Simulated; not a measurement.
# From contact to tunnelling in a linear Ru chain, part 2 of 4

Aim: how does the conductance of a linear Ru chain fall as one bond is opened?

DFT LDA, plane waves, PAW; relaxation of a chain's period (the session's first sound run).

So far. Step 2 (Relaxing the period): The cell's length comes to 2.138 Å with no moment. That is -21 % against the start, more than a small adjustment.

**3. The wire at its relaxed period**

This step: DFT LDA, plane waves, PAW; channels and complex bands of a perfect chain.

At the relaxed period the Bloch states of the perfect chain are found at each energy: those that move forward count the open channels, and those that decay describe how a disturbance dies away inside the wire itself. An energy step of 0.035 eV is under the 0.039 eV that the program asks for its thermal average at 300 K.

input.yaml

```yaml
crystal:
  lattice:
    - [7.5, 0.0, 0.0]
    - [0.0, 7.5, 0.0]
    - [0.0, 0.0, 2.1384728382]
  atoms:
    - { symbol: Ru, position: [0.5, 0.5, 0.0] }
kpoints:
  mp_grid: { grid: [1, 1, 38] }
scf:
  occupations: { method: fermi_dirac, width: 0.05 }
hamiltonian:
  xc: lda
output:
  transmission:
    e_range: [-2, 2]
    de: 0.035
    kmesh: [1, 1]
    reduced_basis: true
    leads: [[0, 0]]
```

Run with:

```sh
$ dft run input.yaml --threads 4 --pin off --max-ram 8192MiB --backend cpu --events-out ev --progress --plain --runs-dir out
```

Numbers of over 12 decimals in the logs are rounded to 6 here.

The program printed:

```text
[...]
Crystal: 1 atoms, lattice volume = 120.289 Å³
Basis set: ecut = 420 eV, 2351 PW (Γ)
Bands: 12, of which v1, the nominal top of the filled ones, is band 8 counted from 1 (7 counted from 0)
Symmetry: 16 space group operations
[...]
k-points: 20 of 38
[...]
SCF iter   1: F=—  HF=-5753.567382 eV  |F-HF|=—  |Δ(HF+E_count)|=         —  Δρ=1.35e-2  dr2=1.30e-1  ethr=1.77e-3  ⟨swp⟩=6.2  Hψ=1508  notcnv=0
[...]
SCF iter   8: F=-5753.538500 eV  HF=-5753.538500 eV  |F-HF|=1.22e-9  |Δ(HF+E_count)|=   2.74e-8  Δρ=1.07e-6  dr2=1.50e-9  ethr=6.25e-10  ⟨swp⟩=2.5  Hψ=597  notcnv=0
SCF 1 converged in 8 iterations: F = -5753.538500 eV  dr2 = 1.50e-9
[...]
transmission: 3 of 18 steps passed
transmission: 6 of 18 steps passed
[...]
transmission: 18 of 18 steps passed
SCF converged after 8 iterations
Free energy (F): -5753.538500 eV
[...]
Internal energy: -5753.513636 eV  (E = F + TS)
E sigma→0 (E₀):  -5753.526068 eV
Entropy (-TS):   -0.024863 eV (-24.863 meV/atom)
Fermi energy:    -2.131191 eV
[...]
--- Band table (eV; the first three rows and the last of 20) ---
  k-point 0: bands = [... 4 lower, -8.4071, -3.8072, -3.7994, -3.6059, 0.6153, 0.6153, 0.7562, 0.7562]
  k-point 1: bands = [... 4 lower, -8.3401, -3.7960, -3.7882, -3.5845, 0.2992, 0.2992, 1.0260, 1.0260]
  k-point 2: bands = [... 4 lower, -8.1407, -3.7623, -3.7547, -3.5202, -0.1287, -0.1287, 1.3218, 1.3218]
  k-point 19: bands = [... 4 lower, -6.8191, -6.8191, -1.8560, -1.8552, 0.0041, 4.6535, 8.8737, 8.8737]
--- Transmission ---
  basis      : 497 plane waves across, 3 finite elements along
  points     : 1, standing for a mesh of 1 x 1
  filling    : by the input's occupations and mesh, since the crystals that have channels conduct as metals do. If one of these is a semiconductor, that mesh has misplaced its level
  energies   : 115 from -2.000000 to 1.990000 eV about the Fermi level, 0.035000 eV apart; the leads are filled to 0.000000 eV, and channels, transmission and decay are at -0.005000 eV
  crystal 0  : Ru1, at the sites [0, 0], period 2.1385 Å: whole cells are its period
    offset         : up to 0.0000 Å between an atom of the period and one for which it stands
    filled         : 12.7 meV under the level at which it is neutral
    channels       : 6.000000e0 a spin
    conductance    : 8.2646e14 S/m² at 300 K; may be off by some 0.0 % by where its bands' edges are placed, 0.0 % from the distance to neutral
```

The job ended after 3.8 s (4 threads of Intel Xeon 6975P-C (Granite Rapids), shared host; peak memory 0.61 GiB).

Reading the cycles: dr2 is the Hartree energy of the density residual (eV), the measure of convergence; HF is the Harris–Foulkes estimate of the energy, which meets the free energy F at convergence.

Numbers from this step:

```yaml
energy_at_zero_smearing: -5753.5261 eV
channels_at_the_energy_nearest_the_fermi_level_one_spin: 6
conductance_of_the_lead_as_this_run_defines_it: 6.000 G₀
band_gap: 0 eV
```

Table of open channels of the lead, one spin by energy, zero at the Fermi level:

energy (eV), open channels of the lead, one spin and a bar from the least value:
```
    -2.00       3.00 
    -1.90       3.00 
    -1.79       3.00 
    -1.69       3.00 
    -1.58       5.00 ####################
    -1.48       5.00 ####################
    -1.37       6.00 ##############################
    -1.23       6.00 ##############################
    -1.12       6.00 ##############################
    -1.02       6.00 ##############################
    -0.92       6.00 ##############################
    -0.81       6.00 ##############################
    -0.70       6.00 ##############################
    -0.60       6.00 ##############################
    -0.49       6.00 ##############################
    -0.39       6.00 ##############################
    -0.28       6.00 ##############################
    -0.18       6.00 ##############################
    -0.07       6.00 ##############################
    -0.01       6.00 ##############################
     0.07       6.00 ##############################
     0.17       6.00 ##############################
     0.28       6.00 ##############################
     0.38       4.00 ##########
     0.48       4.00 ##########
     0.59       4.00 ##########
     0.69       4.00 ##########
     0.80       4.00 ##########
     0.91       4.00 ##########
     1.01       4.00 ##########
     1.11       4.00 ##########
     1.22       4.00 ##########
     1.36       4.00 ##########
     1.47       4.00 ##########
     1.57       4.00 ##########
     1.68       4.00 ##########
     1.78       4.00 ##########
     1.89       4.00 ##########
     1.99       4.00 ##########
```

The slowest values at each energy, most degenerate partners merged, listed up to 1.5 1/Å. The Im kz of the slowest decaying states by energy, zero at the Fermi level:

```
energy (eV)  decay 1 (Å⁻¹)  decay 2 (Å⁻¹)  decay 3 (Å⁻¹)  decay 4 (Å⁻¹)
     -2.000          0.386          0.407          0.413           1.28
     -1.790          0.244          0.253          0.298           1.26
     -1.615          0.198           1.24           1.32           1.45
     -1.405           1.22           1.30           1.43              -
     -1.195           1.19           1.28           1.41              -
     -0.985           1.17           1.26           1.39              -
     -0.810           1.15           1.24           1.37              -
     -0.600           1.13           1.22           1.35              -
     -0.390           1.10           1.19           1.33              -
     -0.215           1.08           1.17           1.31           1.49
     -0.005           1.05           1.15           1.29           1.47
      0.205           1.03           1.13           1.26           1.45
      0.415          0.224          0.224           1.00           1.10
      0.590          0.330          0.330          0.978           1.08
      0.800          0.417          0.417          0.949           1.05
      1.010          0.483          0.483          0.920           1.03
      1.185          0.528          0.528          0.896           1.00
      1.395          0.574          0.574          0.865          0.974
      1.605          0.614          0.614          0.834          0.945
      1.815          0.648          0.648          0.802          0.914
```

By hand: the program gives 8.2646 × 10^14 S/m² over the cell's cross-section of 56.25 Å² = 5.625 × 10^-19 m², so one cell conducts 4.649 × 10^-4 S. Divided by G0 = 2e²/h = 7.748 × 10^-5 S this is 6.00 G0, a resistance of 2.15 kΩ.

At the computed energy nearest the Fermi level there are 6 channels a spin, and the thermal average gives 6.00 G₀.

**4. Transmission between the leads, stretch of the bond -0.2 Å**

This step: DFT LDA, plane waves, PAW; transmission of a junction in a chain.

System of this step: linear Ru chain. The cell holds 12 atoms: 12 Ru. Its edges and angles: a = 7.500 Å, b = 7.500 Å, c = 25.462 Å, α = 90.0°, β = 90.0°, γ = 90.0°. Vacuum lies along a and b. The structure's axis is c.

The cell is now read as a scatterer between two semi-infinite leads, named by two sites one period apart. The scattering states in its self-consistent potential are matched to the leads' states at each energy. One point across is taken, as for a wire in vacuum.

input.yaml

```yaml
crystal:
  lattice:
    - [7.5, 0.0, 0.0]
    - [0.0, 7.5, 0.0]
    - [0.0, 0.0, 25.4616740585]
  atoms:
    - { symbol: Ru, position: [0.5, 0.5, 0.0] }
    - { symbol: Ru, position: [0.5, 0.5, 0.083987912] }
    - { symbol: Ru, position: [0.5, 0.5, 0.167975824] }
    - { symbol: Ru, position: [0.5, 0.5, 0.251963736] }
    - { symbol: Ru, position: [0.5, 0.5, 0.335951648] }
    - { symbol: Ru, position: [0.5, 0.5, 0.41993956] }
    - { symbol: Ru, position: [0.5, 0.5, 0.496072528] }
    - { symbol: Ru, position: [0.5, 0.5, 0.58006044] }
    - { symbol: Ru, position: [0.5, 0.5, 0.664048352] }
    - { symbol: Ru, position: [0.5, 0.5, 0.748036264] }
    - { symbol: Ru, position: [0.5, 0.5, 0.832024176] }
    - { symbol: Ru, position: [0.5, 0.5, 0.916012088] }
kpoints:
  mp_grid: { grid: [1, 1, 5] }
scf:
  occupations: { method: fermi_dirac, width: 0.05 }
hamiltonian:
  xc: lda
output:
  transmission:
    e_range: [-2, 2]
    de: 0.035
    kmesh: [1, 1]
    reduced_basis: true
    leads: [[11, 0]]
  dos: { projected: true, e_range: [-4, 3] }
  write_potential: true
  write_density: true
  volumetric_format: npy
```

The program printed:

```text
[...]
Crystal: 12 atoms, lattice volume = 1432.219 Å³
Basis set: ecut = 420 eV, 28021 PW (Γ)
Bands: 116, of which v1, the nominal top of the filled ones, is band 96 counted from 1 (95 counted from 0)
Symmetry: 16 space group operations
[...]
k-points: 3 of 5
[...]
SCF iter   1: F=—  HF=-69042.374263 eV  |F-HF|=—  |Δ(HF+E_count)|=         —  Δρ=1.42e-2  dr2=2.55e0  ethr=1.77e-3  ⟨swp⟩=6.7  Hψ=1382  notcnv=0
[...]
SCF iter  10: F=-69042.006974 eV  HF=-69042.006975 eV  |F-HF|=3.61e-8  |Δ(HF+E_count)|=   1.77e-8  Δρ=1.23e-6  dr2=4.61e-8  ethr=5.21e-11  ⟨swp⟩=9.3  Hψ=827  notcnv=0
SCF 1 converged in 10 iterations: F = -69042.006974 eV  dr2 = 4.61e-8
[...]
transmission: 32 of 192 steps passed
transmission: 64 of 192 steps passed
[...]
transmission: 192 of 192 steps passed
SCF converged after 10 iterations
Free energy (F): -69042.006974 eV
[...]
Internal energy: -69041.729338 eV  (E = F + TS)
E sigma→0 (E₀):  -69041.868156 eV
Entropy (-TS):   -0.277636 eV (-23.136 meV/atom)
Fermi energy:    -2.061294 eV
[...]
--- Band table (eV) ---
  k-point 0: bands = [... 92 lower, -2.3613, -2.3590, -2.3377, -2.3377, -1.9573, -1.9561, -1.9465, -1.9453, ... 16 higher]
  k-point 1: bands = [... 92 lower, -2.2710, -2.2689, -2.0313, -2.0313, -2.0191, -2.0177, -1.9837, -1.8953, ... 16 higher]
  k-point 2: bands = [... 92 lower, -2.2284, -2.1801, -2.1783, -2.0952, -2.0935, -1.9643, -1.8511, -1.8501, ... 16 higher]
--- Transmission ---
  basis      : 497 plane waves across, 32 finite elements along
  points     : 1, standing for a mesh of 1 x 1
[...]
crystal 0  : Ru1, at the sites [11, 0], period 2.1385 Å, over 25.66 Å; its Hamiltonian steps by up to 2.8 meV
[...]
filled         : 3.7 meV over the level at which it is neutral
    channels       : 6.000000e0 a spin
[...]
junction   : crystal 0 to crystal 0, -0.37 to 22.95 Å
    transmission   : 5.790283e0 a spin
    error estimate : 2.234903e-3 a spin from the reduction of the transverse basis, at the most 4.861652e-3 at 0.205000 eV
    conductance    : 7.9747e14 S/m² at 300 K (7.9747e14 on every other energy)
    error estimate : 0.0 % from the energy spacing and 0.0 % from band edges of the leads and from resonances (wavevectors taken as independent; lower de), 0.0 % from the reduction of the transverse basis, 0.0 % from the steps of its leads' Hamiltonians or their offsets (lay more layers), 0.0 % from the distance to neutral
    resistance     : 4.3999e-5 Ω µm² beyond half of each lead's own
```

Wall time 19 s (4 threads); peak memory 2.5 GiB.

This step gave:

```
energy at zero smearing                                      : -69041.8682 eV
transmission at the energy nearest the Fermi level, one spin : 5.790
step of the lead's Hamiltonian                               : 2.8 meV
conductance of the junction                                  : 5.790 G₀
```

Table of transmission, one spin by energy, zero at the Fermi level:

energy (eV), transmission, one spin and a bar from the least value:
```
   -2.000       2.63 #
   -1.895       2.62 #
   -1.790       2.59 #
   -1.685       2.49 
   -1.615       2.52 
   -1.510       3.55 ##########
   -1.405       4.29 ################
   -1.300       4.65 ####################
   -1.195       4.91 ######################
   -1.090       5.13 ########################
   -0.985       5.31 ##########################
   -0.915       5.40 ##########################
   -0.810       5.51 ###########################
   -0.705       5.60 ############################
   -0.600       5.66 #############################
   -0.495       5.72 #############################
   -0.390       5.75 ##############################
   -0.285       5.78 ##############################
   -0.215       5.78 ##############################
   -0.110       5.79 ##############################
   -0.040       5.79 ##############################
   -0.005       5.79 ##############################
    0.100       5.78 ##############################
    0.205       5.74 #############################
    0.310       3.81 ############
    0.415       3.80 ############
    0.485       3.80 ############
    0.590       3.79 ############
    0.695       3.79 ############
    0.800       3.78 ############
    0.905       3.77 ############
    1.010       3.76 ###########
    1.115       3.74 ###########
    1.185       3.73 ###########
    1.290       3.72 ###########
    1.395       3.70 ###########
    1.500       3.68 ###########
    1.605       3.65 ##########
    1.710       3.61 ##########
    1.815       3.55 ##########
    1.885       3.50 #########
```

Open channels of the lead, one spin against energy, zero at the Fermi level:

energy (eV), open channels of the lead, one spin and a bar from the least value:
```
    -2.00       3.00 
    -1.90       3.00 
    -1.79       3.00 
    -1.69       4.00 ##########
    -1.58       5.00 ####################
    -1.48       6.00 ##############################
    -1.37       6.00 ##############################
    -1.23       6.00 ##############################
    -1.12       6.00 ##############################
    -1.02       6.00 ##############################
    -0.92       6.00 ##############################
    -0.81       6.00 ##############################
    -0.70       6.00 ##############################
    -0.60       6.00 ##############################
    -0.49       6.00 ##############################
    -0.39       6.00 ##############################
    -0.28       6.00 ##############################
    -0.18       6.00 ##############################
    -0.07       6.00 ##############################
    -0.01       6.00 ##############################
     0.07       6.00 ##############################
     0.17       6.00 ##############################
     0.28       4.00 ##########
     0.38       4.00 ##########
     0.48       4.00 ##########
     0.59       4.00 ##########
     0.69       4.00 ##########
     0.80       4.00 ##########
     0.91       4.00 ##########
     1.01       4.00 ##########
     1.11       4.00 ##########
     1.22       4.00 ##########
     1.36       4.00 ##########
     1.47       4.00 ##########
     1.57       4.00 ##########
     1.68       4.00 ##########
     1.78       4.00 ##########
     1.89       4.00 ##########
     1.99       4.00 ##########
```

Projected DOS an atom over height of the atomic layer and energy from the Fermi level. Layers: Ru Ru Ru Ru Ru Ru Ru Ru Ru Ru Ru Ru (hydrogen named only where alone); broadened by a Gaussian of 0.15 eV, since few k-points sample the long cell.

Ten even steps from '0' (0.30 states/eV) to '9' (3.96 states/eV), each cell a mean:
```
011100001110
111110011111
111111111111
111111111111
444443344444
777776677777
656655556656
454553355454
555463364555
555473374555
675773377576
988973379889
879754457978
222139931222
001027720100
101011110101
001010010100
000000000000
020110011020
020110011020
100110011001
301320023103
```
Columns: height of the atomic layer (Å) from 0 to 23.3; rows upwards: energy from the Fermi level (eV) from -3.98 to 1.47.

By hand: the program gives 7.9747 × 10^14 S/m² over the cell's cross-section of 56.25 Å² = 5.625 × 10^-19 m², so one cell conducts 4.486 × 10^-4 S. Divided by G0 = 2e²/h = 7.748 × 10^-5 S this is 5.79 G0, a resistance of 2.23 kΩ.

The conductance is 5.79 G₀, with 6 channels a spin open in the lead. The lead's Hamiltonian steps by 2.8 meV, which the program lets pass, though it counts in the error estimate.

(Part 2 of 4 ends here.)

[Logs are printed without paths, hosts, clocks, repeated set-up lines and the standing remarks that a program may print on its own settings, such as how far it seeks lower states.]

[Hosts, paths, dates, database ids (printed as entryN), source tags and the programs' standing remarks are cut or masked in the printed files.]
